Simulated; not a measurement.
**Current against voltage: C4, between Cu atomic chains**

Is the junction ohmic, and where does the voltage drop?

Main program and level: unnamed code; DFT PBE, plane waves, PAW; relaxation of a junction, electrodes held but for their tips, in the first sound run; inputs show where later runs differ.

### 1. The structure

The cell holds 40 atoms: 36 Cu and 4 C. Its edges and angles: a = 6.000 Å, b = 6.000 Å, c = 99.982 Å, α = 90.0°, β = 90.0°, γ = 90.0°. Electrodes: Cu atomic chain; the apex atoms were set 7.782 Å apart. Regions: lower lead, 18 atoms (18 Cu); bridge, 4 atoms (4 C); upper lead, 18 atoms (18 Cu). Vacuum lies along a, b and c.

### 2. Relaxation of the scattering region

The bridge and the electrodes' tips relax, while 32 atoms stay at the lead's spacing, so that the ends still repeat as a lead. The cutoff is set under the files' recommended one to save time.

Contents of input.yaml:

```yaml
crystal:
  lattice:
    - [6.0, 0.0, 0.0]
    - [0.0, 6.0, 0.0]
    - [0.0, 0.0, 99.982]
  atoms:
    - { symbol: Cu, position: [0.5, 0.5, 0.0] }
    - { symbol: Cu, position: [0.5, 0.5, 0.023004141] }
    - { symbol: Cu, position: [0.5, 0.5, 0.046008281] }
    - { symbol: Cu, position: [0.5, 0.5, 0.069012422] }
    - { symbol: Cu, position: [0.5, 0.5, 0.092016563] }
    - { symbol: Cu, position: [0.5, 0.5, 0.115020704] }
    - { symbol: Cu, position: [0.5, 0.5, 0.138024844] }
    - { symbol: Cu, position: [0.5, 0.5, 0.161028985] }
    - { symbol: Cu, position: [0.5, 0.5, 0.184033126] }
    - { symbol: Cu, position: [0.5, 0.5, 0.207037267] }
    - { symbol: Cu, position: [0.5, 0.5, 0.230041407] }
    - { symbol: Cu, position: [0.5, 0.5, 0.253045548] }
    - { symbol: Cu, position: [0.5, 0.5, 0.276049689] }
    - { symbol: Cu, position: [0.5, 0.5, 0.29905383] }
    - { symbol: Cu, position: [0.5, 0.5, 0.32205797] }
    - { symbol: Cu, position: [0.5, 0.5, 0.345062111] }
    - { symbol: Cu, position: [0.5, 0.5, 0.368066252] }
    - { symbol: Cu, position: [0.5, 0.5, 0.391070393] }
    - { symbol: C, position: [0.5, 0.5, 0.41083395] }
    - { symbol: C, position: [0.5, 0.5, 0.423336201] }
    - { symbol: C, position: [0.5, 0.5, 0.436638595] }
    - { symbol: C, position: [0.5, 0.5, 0.449140845] }
    - { symbol: Cu, position: [0.5, 0.5, 0.468904403] }
    - { symbol: Cu, position: [0.5, 0.5, 0.491908544] }
    - { symbol: Cu, position: [0.5, 0.5, 0.514912684] }
    - { symbol: Cu, position: [0.5, 0.5, 0.537916825] }
    - { symbol: Cu, position: [0.5, 0.5, 0.560920966] }
    - { symbol: Cu, position: [0.5, 0.5, 0.583925107] }
    - { symbol: Cu, position: [0.5, 0.5, 0.606929247] }
    - { symbol: Cu, position: [0.5, 0.5, 0.629933388] }
    - { symbol: Cu, position: [0.5, 0.5, 0.652937529] }
    - { symbol: Cu, position: [0.5, 0.5, 0.67594167] }
    - { symbol: Cu, position: [0.5, 0.5, 0.69894581] }
    - { symbol: Cu, position: [0.5, 0.5, 0.721949951] }
    - { symbol: Cu, position: [0.5, 0.5, 0.744954092] }
    - { symbol: Cu, position: [0.5, 0.5, 0.767958232] }
    - { symbol: Cu, position: [0.5, 0.5, 0.790962373] }
    - { symbol: Cu, position: [0.5, 0.5, 0.813966514] }
    - { symbol: Cu, position: [0.5, 0.5, 0.836970655] }
    - { symbol: Cu, position: [0.5, 0.5, 0.859974795] }
kpoints:
  mp_grid: { grid: [1, 1, 1] }
scf:
  occupations: { method: fermi_dirac, width: 0.1 }
hamiltonian:
  xc: pbe
relax:
  constraints:
    - { sites: [0, 1, 2, 3, 4, 5, 6, 7, 8, 9, 10, 11, 12, 13, 14, 15, 24, 25, 26, 27, 28, 29, 30, 31, 32, 33, 34, 35, 36, 37, 38, 39] }
  f_tol: 0.07
  max_steps: 30
basis:
  ecutwfc: "340 eV"
```

Run with:

```bash
dft run input.yaml --threads 8 --pin off --max-ram 16384MiB --backend cpu --events-out ev --progress --plain --runs-dir out
```

Numbers of over 12 decimals in the logs are rounded to 6 here.

Log:

```text
Warning: basis.ecutwfc = 340 eV is below the records' recommended 420 eV, and the density's cutoff is lower with it unless basis.ecutrho_ratio is high enough to keep the records' density cutoff: compare with a run at a higher cutoff
Engine: dft, x86_64-unknown-linux-gnu
Pseudopotentials: kind: paw
Pseudopotential: Cu, paw, valence charge 19, recommended cutoff 420 eV (normal), Cu.paw
Pseudopotential: C, paw, valence charge 4, recommended cutoff 420 eV (normal), C.paw
Functional definition: PBE
  parameter kappa = 0.804
  parameter beta = 0.066725
  exchange = pbe_x(kappa = kappa, mu = beta*pi^2/3)
  correlation = pbe_c(beta = beta)
Crystal: 40 atoms, lattice volume = 3599.352 Å³
Basis set: ecut = 340 eV, 51025 PW (Γ), exchange–correlation on 80×80×1250 points (8 copies of the dense FFT grid, shifted against one another)
Bands: 420, of which v1, the nominal top of the filled ones, is band 350 counted from 1 (349 counted from 0)
Symmetry: 16 space group operations
Space group: P4/mmm (ITA 123), of the structure as read, at distance tolerance 1.5e-4 Å
k-points: 1
Non-local potential: Cu, projectors of the file, l = 0: 3, l = 1: 2, l = 2: 3, l = 3: 1
Non-local potential: C, projectors of the file, l = 0: 2, l = 1: 2, l = 2: 1
PAW form: soft (Blöchl's): semilocal exchange-correlation on the pseudo side does not see the compensation charge
PAW one-centre angular grid: Cu, 590 points (default); XC on 64 Gauss nodes
PAW one-centre angular grid: C, 110 points (default); XC on 64 Gauss nodes
Initial density: superposition of atomic densities (neutral atoms: chi_scale 0, normalization atom), corrected by the library's trained network
Initial wavefunctions: pseudopotential atomic-orbital guess
Functional: x = pbe(κ = 0.804, μ = 0.219515), c = pbe(β = 0.066725)
SCF iter   1: F=—  HF=-239435.744152 eV  |F-HF|=—  |Δ(HF+E_count)|=         —  Δρ=8.81e-3  dr2=3.07e1  ethr=1.77e-3  ⟨swp⟩=7.0  Hψ=1766  notcnv=0  defer=21
preconditioner: auto → LDOS  [insulator: Δε(μ)=0.347 eV  Ē_g=5.136 eV  σ=0.100 eV  W_gap=0.64  n_scr=482 (ndim 8)  ℏωp=12.6 eV  f_vac=0.692  D(μ)=55.64/eV (n_scr^D=316)  ε∞_Penn≈7.0  β→1.0]
SCF iter   2: F=—  HF=-239437.687215 eV  |F-HF|=—  |Δ(HF+E_count)|=    1.94e0  Δρ=2.03e-2  dr2=2.43e2  ethr=1.77e-3  ⟨swp⟩=3.0  Hψ=669  notcnv=0  defer=49  recentre
SCF iter   3: F=—  HF=-239435.483714 eV  |F-HF|=—  |Δ(HF+E_count)|=    2.20e0  Δρ=4.80e-3  dr2=1.86e1  ethr=1.77e-3  ⟨swp⟩=2.0  Hψ=701  notcnv=0  defer=31
SCF iter   4: F=—  HF=-239435.184014 eV  |F-HF|=—  |Δ(HF+E_count)|=   3.00e-1  Δρ=2.77e-3  dr2=4.49e0  ethr=1.77e-3  ⟨swp⟩=1.0  Hψ=483  notcnv=0  defer=36
SCF iter   5: F=—  HF=-239435.130225 eV  |F-HF|=—  |Δ(HF+E_count)|=   5.38e-2  Δρ=3.55e-3  dr2=3.58e0  ethr=6.42e-4  ⟨swp⟩=2.0  Hψ=369  notcnv=0  defer=53
SCF iter   6: F=—  HF=-239435.133121 eV  |F-HF|=—  |Δ(HF+E_count)|=   2.90e-3  Δρ=2.93e-3  dr2=2.13e0  ethr=5.12e-4  ⟨swp⟩=1.0  Hψ=483  notcnv=0  defer=53
SCF iter   7: F=—  HF=-239435.097621 eV  |F-HF|=—  |Δ(HF+E_count)|=   3.55e-2  Δρ=1.32e-3  dr2=6.14e-1  ethr=3.05e-4  ⟨swp⟩=1.0  Hψ=367  notcnv=0  defer=53
SCF iter   8: F=—  HF=-239435.106437 eV  |F-HF|=—  |Δ(HF+E_count)|=   8.82e-3  Δρ=7.61e-4  dr2=3.23e-2  ethr=8.77e-5  ⟨swp⟩=1.0  Hψ=367  notcnv=0  defer=53
SCF iter   9: F=—  HF=-239435.125069 eV  |F-HF|=—  |Δ(HF+E_count)|=   1.86e-2  Δρ=5.73e-4  dr2=4.44e-2  ethr=4.62e-6  ⟨swp⟩=2.0  Hψ=566  notcnv=0  defer=53
SCF iter  10: F=—  HF=-239435.126605 eV  |F-HF|=—  |Δ(HF+E_count)|=   1.54e-3  Δρ=3.44e-4  dr2=1.00e-2  ethr=4.62e-6  ⟨swp⟩=2.0  Hψ=573  notcnv=0  defer=53
SCF iter  11: F=—  HF=-239435.126276 eV  |F-HF|=—  |Δ(HF+E_count)|=   3.29e-4  Δρ=1.95e-4  dr2=1.94e-3  ethr=1.43e-6  ⟨swp⟩=1.0  Hψ=367  notcnv=0  defer=53
SCF iter  12: F=—  HF=-239435.128758 eV  |F-HF|=—  |Δ(HF+E_count)|=   2.48e-3  Δρ=1.37e-4  dr2=2.90e-3  ethr=2.78e-7  ⟨swp⟩=2.0  Hψ=573  notcnv=0  defer=53
SCF iter  13: F=—  HF=-239435.129125 eV  |F-HF|=—  |Δ(HF+E_count)|=   3.67e-4  Δρ=8.94e-5  dr2=5.56e-4  ethr=2.78e-7  ⟨swp⟩=2.0  Hψ=369  notcnv=0  defer=53
SCF iter  14: F=—  HF=-239435.129304 eV  |F-HF|=—  |Δ(HF+E_count)|=   1.79e-4  Δρ=3.87e-5  dr2=7.26e-5  ethr=7.94e-8  ⟨swp⟩=2.0  Hψ=566  notcnv=0  defer=53
SCF iter  15: F=-239435.129388 eV  HF=-239435.129354 eV  |F-HF|=3.44e-5  |Δ(HF+E_count)|=   5.00e-5  Δρ=2.56e-5  dr2=4.13e-5  ethr=1.04e-8  ⟨swp⟩=3.0  Hψ=972  notcnv=0
smearing: bands 349 to 350 share 2.866 electrons (they would hold 2.000 with every lower band full and every higher one empty; bands counted from 0; each is filled to between 0.7166 and 0.7166 of a full level; at each k-point the levels lie within 4.1e-11 eV, against a smearing width of 0.1000 eV). The entropy term TS of this state is 1.8448 eV
SCF 1 converged in 15 iterations: F = -239435.129388 eV  dr2 = 4.13e-5
  greatest PAW one-centre occupation: 1.000 electrons in one spin orbital (limit 2), on the Cu atom at site 0 (counted from 0), in its partial waves of l = 0
relax step   1: F+E_penalty+E_count = -239435.12938838 eV  Δ(F+E_penalty+E_count) = +0.000e0 eV  max|allowed force component| = 2.066e0 eV/Å  Δτ_max = 0.0000 Å  (15 SCF iters, dr2 threshold 1.00e-4 eV, accepted)
Initial density: handed on by an earlier stage of this run
Initial wavefunctions: those handed on with the density
iter 1 solved again at ethr=6.91e-4 eV; its pass at ethr=3.10e-3 eV (dr2=4.84e0 eV) is discarded
SCF iter   1: F=—  HF=-239435.387716 eV  |F-HF|=—  |Δ(HF+E_count)|=         —  Δρ=3.25e-3  dr2=4.52e0  ethr=6.91e-4  ⟨swp⟩=1.0  Hψ=1064  notcnv=0  defer=53
preconditioner: auto → LDOS  [insulator: Δε(μ)=0.347 eV  Ē_g=5.252 eV  σ=0.100 eV  W_gap=0.53  n_scr=482 (ndim 8)  ℏωp=12.6 eV  f_vac=0.686  D(μ)=48.05/eV (n_scr^D=256)  ε∞_Penn≈6.7  β→1.0]
SCF iter   2: F=—  HF=-239435.305437 eV  |F-HF|=—  |Δ(HF+E_count)|=   8.23e-2  Δρ=7.57e-4  dr2=8.47e-2  ethr=6.46e-4  ⟨swp⟩=2.0  Hψ=369  notcnv=0  defer=53
SCF iter   3: F=—  HF=-239435.370040 eV  |F-HF|=—  |Δ(HF+E_count)|=   6.46e-2  Δρ=2.07e-3  dr2=3.30e-1  ethr=1.21e-5  ⟨swp⟩=2.0  Hψ=734  notcnv=0  defer=53
SCF iter   4: F=—  HF=-239435.361280 eV  |F-HF|=—  |Δ(HF+E_count)|=   8.76e-3  Δρ=6.10e-4  dr2=1.93e-2  ethr=1.21e-5  ⟨swp⟩=2.0  Hψ=771  notcnv=0  defer=53
SCF iter   5: F=—  HF=-239435.361690 eV  |F-HF|=—  |Δ(HF+E_count)|=   4.10e-4  Δρ=3.78e-4  dr2=6.54e-3  ethr=2.76e-6  ⟨swp⟩=2.0  Hψ=702  notcnv=0  defer=53
SCF iter   6: F=—  HF=-239435.363289 eV  |F-HF|=—  |Δ(HF+E_count)|=   1.60e-3  Δρ=3.49e-4  dr2=4.53e-3  ethr=9.35e-7  ⟨swp⟩=2.0  Hψ=573  notcnv=0  defer=53
SCF iter   7: F=—  HF=-239435.364713 eV  |F-HF|=—  |Δ(HF+E_count)|=   1.42e-3  Δρ=2.55e-4  dr2=5.91e-3  ethr=6.47e-7  ⟨swp⟩=2.0  Hψ=573  notcnv=0  defer=53
[...]
SCF iter   4: F=—  HF=-239435.502079 eV  |F-HF|=—  |Δ(HF+E_count)|=   7.03e-4  Δρ=1.90e-4  dr2=1.65e-3  ethr=4.45e-7  ⟨swp⟩=2.0  Hψ=720  notcnv=0  defer=53
SCF iter   5: F=—  HF=-239435.502302 eV  |F-HF|=—  |Δ(HF+E_count)|=   2.23e-4  Δρ=1.47e-4  dr2=1.00e-3  ethr=2.35e-7  ⟨swp⟩=2.0  Hψ=573  notcnv=0  defer=53
SCF iter   6: F=—  HF=-239435.502439 eV  |F-HF|=—  |Δ(HF+E_count)|=   1.37e-4  Δρ=6.20e-5  dr2=1.13e-4  ethr=1.43e-7  ⟨swp⟩=2.0  Hψ=584  notcnv=0  defer=53
SCF iter   7: F=—  HF=-239435.502440 eV  |F-HF|=—  |Δ(HF+E_count)|=   1.02e-6  Δρ=2.52e-5  dr2=3.96e-5  ethr=1.61e-8  ⟨swp⟩=2.0  Hψ=634  notcnv=0  defer=53
SCF iter   8: F=—  HF=-239435.502049 eV  |F-HF|=—  |Δ(HF+E_count)|=   3.90e-4  Δρ=1.45e-5  dr2=2.25e-5  ethr=5.66e-9  ⟨swp⟩=2.0  Hψ=507  notcnv=0  defer=53
SCF iter   9: F=—  HF=-239435.502060 eV  |F-HF|=—  |Δ(HF+E_count)|=   1.02e-5  Δρ=8.49e-6  dr2=6.43e-6  ethr=3.21e-9  ⟨swp⟩=2.0  Hψ=509  notcnv=0  defer=53
SCF iter  10: F=—  HF=-239435.502061 eV  |F-HF|=—  |Δ(HF+E_count)|=   1.01e-6  Δρ=3.70e-6  dr2=4.99e-7  ethr=9.18e-10  ⟨swp⟩=2.0  Hψ=507  notcnv=0  defer=53
SCF iter  11: F=—  HF=-239435.502061 eV  |F-HF|=—  |Δ(HF+E_count)|=   6.61e-7  Δρ=2.09e-6  dr2=4.69e-7  ethr=7.13e-11  ⟨swp⟩=2.0  Hψ=518  notcnv=0  defer=53
SCF iter  12: F=—  HF=-239435.502062 eV  |F-HF|=—  |Δ(HF+E_count)|=   2.12e-7  Δρ=1.63e-6  dr2=2.06e-7  ethr=6.69e-11  ⟨swp⟩=2.0  Hψ=507  notcnv=0  defer=53
SCF iter  13: F=-239435.502062 eV  HF=-239435.502062 eV  |F-HF|=1.36e-8  |Δ(HF+E_count)|=   1.11e-7  Δρ=6.67e-7  dr2=2.62e-8  ethr=1.43e-11  ⟨swp⟩=3.0  Hψ=971  notcnv=0
smearing: bands 349 to 350 share 2.917 electrons (they would hold 2.000 with every lower band full and every higher one empty; bands counted from 0; each is filled to between 0.7292 and 0.7292 of a full level; at each k-point the levels lie within 3.5e-12 eV, against a smearing width of 0.1000 eV). The entropy term TS of this state is 1.8370 eV
SCF 6 converged in 13 iterations: F = -239435.502062 eV  dr2 = 2.62e-8
relax step   6: F+E_penalty+E_count = -239435.50206168 eV  Δ(F+E_penalty+E_count) = -3.053e-3 eV  max|allowed force component| = 5.205e-2 eV/Å  Δτ_max = 0.0143 Å  (13 SCF iters, accepted)
SCF converged after 13 iterations
Free energy (F): -239435.502062 eV
Harris-Foulkes:  -239435.502062 eV  (|F-HF|=1.36e-8)
Internal energy: -239433.665018 eV  (E = F + TS)
E sigma→0 (E₀):  -239434.583540 eV
Entropy (-TS):   -1.837043 eV (-45.926 meV/atom)
Fermi energy:    -2.631098 eV
--- Per-component energies (eV) ---
  E_band       = -25055.012544
  E_kinetic    = 11118.699287
  E_local      = -516964.197051  (includes V_loc(G=0)·N_el)
  E_nonlocal   = 14633.232086
  E_hartree    = 243738.042944
  E_xc         = -3269.444574
  E_vxc        = -4193.670799  (∫ρ·V_xc dr)
  E_paw        = -60700.985903  (= ΣΔE_a)
  E_vpaw       = -17125.188767  (= ΣTr[D̂ρ^β])
  E_aug_tail   = 0.022730  (compensation charges beyond the density's cutoff)
  E_ewald      = 72010.965462
  E_smearing   = -1.837043  (= −TS)
  E_closure    = 0.000000  (closes the sum)
  Σ components = -239435.502062   (vs F -239435.502062, Δ=0.00e0)
--- Forces (eV/Å), atoms counted from 1 ---
  atom   1  Cu     0.00000000     0.00000000     0.23171998
  atom   2  Cu    -0.00000000     0.00000000    -0.38079067
  atom   3  Cu     0.00000000     0.00000000     0.11847479
  atom   4  Cu    -0.00000000     0.00000000    -0.04817037
  atom   5  Cu     0.00000000     0.00000000     0.00955763
  atom   6  Cu    -0.00000000    -0.00000000     0.00992375
  atom   7  Cu    -0.00000000     0.00000000    -0.01710066
  atom   8  Cu     0.00000000    -0.00000000     0.01689772
  atom   9  Cu     0.00000000     0.00000000    -0.01105950
  atom  10  Cu     0.00000000    -0.00000000     0.00108966
  atom  11  Cu     0.00000000     0.00000000     0.01147516
  atom  12  Cu    -0.00000000     0.00000000    -0.02645073
  atom  13  Cu    -0.00000000     0.00000000     0.04435054
  atom  14  Cu     0.00000000     0.00000000    -0.05988229
  atom  15  Cu    -0.00000000     0.00000000     0.07993642
  atom  16  Cu    -0.00000000     0.00000000     0.21339705
  atom  17  Cu     0.00000000     0.00000000    -0.01779025
  atom  18  Cu    -0.00000000     0.00000000     0.00618898
  atom  19  C     -0.00000000     0.00000000     0.05204799
  atom  20  C      0.00000000     0.00000000    -0.03587761
  atom  21  C      0.00000000     0.00000000     0.03587761
  atom  22  C     -0.00000000     0.00000000    -0.05204799
  atom  23  Cu    -0.00000000     0.00000000    -0.00618898
  atom  24  Cu     0.00000000     0.00000000     0.01779025
  atom  25  Cu    -0.00000000     0.00000000    -0.21339705
  atom  26  Cu    -0.00000000     0.00000000    -0.07993642
  atom  27  Cu     0.00000000    -0.00000000     0.05988229
  atom  28  Cu    -0.00000000     0.00000000    -0.04435054
  atom  29  Cu    -0.00000000     0.00000000     0.02645073
  atom  30  Cu     0.00000000     0.00000000    -0.01147516
  atom  31  Cu     0.00000000    -0.00000000    -0.00108966
  atom  32  Cu     0.00000000     0.00000000     0.01105950
  atom  33  Cu     0.00000000    -0.00000000    -0.01689772
  atom  34  Cu    -0.00000000     0.00000000     0.01710066
  atom  35  Cu    -0.00000000     0.00000000    -0.00992375
  atom  36  Cu     0.00000000     0.00000000    -0.00955763
  atom  37  Cu    -0.00000000     0.00000000     0.04817037
  atom  38  Cu    -0.00000000     0.00000000    -0.11847479
  atom  39  Cu    -0.00000000     0.00000000     0.38079067
  atom  40  Cu     0.00000000     0.00000000    -0.23171998
  max |Σ_I F_I| component: 2.78e-17 eV/Å
--- Relaxed structure (6 steps of the walk, 5 accepted, 0 SCFs on fresh bases) ---
  F+E_penalty+E_count = -239435.50206168 eV   max|allowed force component| = 5.205e-2 eV/Å
  atoms:
    - { symbol: Cu, position: [0.5, 0.5, 2.250000244279071e-10] }
    - { symbol: Cu, position: [0.5, 0.5, 0.023004140725] }
    - { symbol: Cu, position: [0.5, 0.5, 0.046008] }
    - { symbol: Cu, position: [0.5, 0.5, 0.069012] }
    - { symbol: Cu, position: [0.5, 0.5, 0.092017] }
    - { symbol: Cu, position: [0.5, 0.5, 0.115021] }
    - { symbol: Cu, position: [0.5, 0.5, 0.138024844225] }
    - { symbol: Cu, position: [0.5, 0.5, 0.161029] }
    - { symbol: Cu, position: [0.5, 0.5, 0.184033125725] }
    - { symbol: Cu, position: [0.5, 0.5, 0.207037266725] }
    - { symbol: Cu, position: [0.5, 0.5, 0.230041] }
    - { symbol: Cu, position: [0.5, 0.5, 0.253045548225] }
    - { symbol: Cu, position: [0.5, 0.5, 0.276049688725] }
    - { symbol: Cu, position: [0.5, 0.5, 0.299054] }
    - { symbol: Cu, position: [0.5, 0.5, 0.322057970225] }
    - { symbol: Cu, position: [0.5, 0.5, 0.345062] }
    - { symbol: Cu, position: [0.5, 0.5, 0.368771] }
    - { symbol: Cu, position: [0.5, 0.5, 0.392633] }
    - { symbol: C, position: [0.5, 0.5, 0.410731] }
    - { symbol: C, position: [0.5, 0.5, 0.423309] }
    - { symbol: C, position: [0.5, 0.5, 0.436666] }
    - { symbol: C, position: [0.5, 0.5, 0.449243] }
    - { symbol: Cu, position: [0.5, 0.5, 0.467342] }
    - { symbol: Cu, position: [0.5, 0.5, 0.491204] }
    - { symbol: Cu, position: [0.5, 0.5, 0.514912684225] }
    - { symbol: Cu, position: [0.5, 0.5, 0.537917] }
    - { symbol: Cu, position: [0.5, 0.5, 0.560920965725] }
    - { symbol: Cu, position: [0.5, 0.5, 0.583925106725] }
    - { symbol: Cu, position: [0.5, 0.5, 0.606929247225] }
    - { symbol: Cu, position: [0.5, 0.5, 0.629933388225] }
    - { symbol: Cu, position: [0.5, 0.5, 0.652937528725] }
    - { symbol: Cu, position: [0.5, 0.5, 0.675941669725] }
    - { symbol: Cu, position: [0.5, 0.5, 0.698945810225] }
    - { symbol: Cu, position: [0.5, 0.5, 0.721949951225] }
    - { symbol: Cu, position: [0.5, 0.5, 0.744954] }
    - { symbol: Cu, position: [0.5, 0.5, 0.767958232225] }
    - { symbol: Cu, position: [0.5, 0.5, 0.790962] }
    - { symbol: Cu, position: [0.5, 0.5, 0.813966514225] }
    - { symbol: Cu, position: [0.5, 0.5, 0.836970654725] }
    - { symbol: Cu, position: [0.5, 0.5, 0.859974795225] }
```

Wall time 2.6 min (8 threads of Intel Xeon at 2.70GHz, shared host); peak memory 3.3 GiB.

The steps of the relaxation:

```
step  energy less that of the first step (eV)  largest force component (eV/Å)
   1                                   0.0000                          2.0656
   2                                  -0.2353                          1.3479
   3                                  -0.3514                          0.6303
   4                                  -0.2568                          4.3624
   5                                  -0.3696                          0.1796
   6                                  -0.3727                          0.0520
```

Relaxation step 4 was tried and not accepted.

The run keeps the 16 symmetry operations that it works with, so distortions that break them were not tested.

The atoms that moved most (Å):

```
atom     dx     dy      dz  length
Cu23  0.000  0.000  -0.156   0.156
Cu18  0.000  0.000   0.156   0.156
Cu24  0.000  0.000  -0.070   0.070
Cu17  0.000  0.000   0.070   0.070
 C22  0.000  0.000   0.010   0.010
 C19  0.000  0.000  -0.010   0.010
```

This step gave:

```
energy at zero smearing : -239434.5835 eV
```

The largest force component on a free atom ends at 0.052 eV/Å, under the limit of 0.07. The apex atoms end 7.47 Å apart, and their nearest bridge atoms lie at 1.81 Å (Cu–C) and 1.81 Å (Cu–C).

(Continued in part 2 of 3.)

[Logs are printed without paths, hosts, clocks, repeated set-up lines and the standing remarks that a program may print on its own settings, such as how far it seeks lower states.]

[Hosts, paths, dates, database ids (printed as entryN), source tags and the programs' standing remarks are cut or masked in the printed files.]
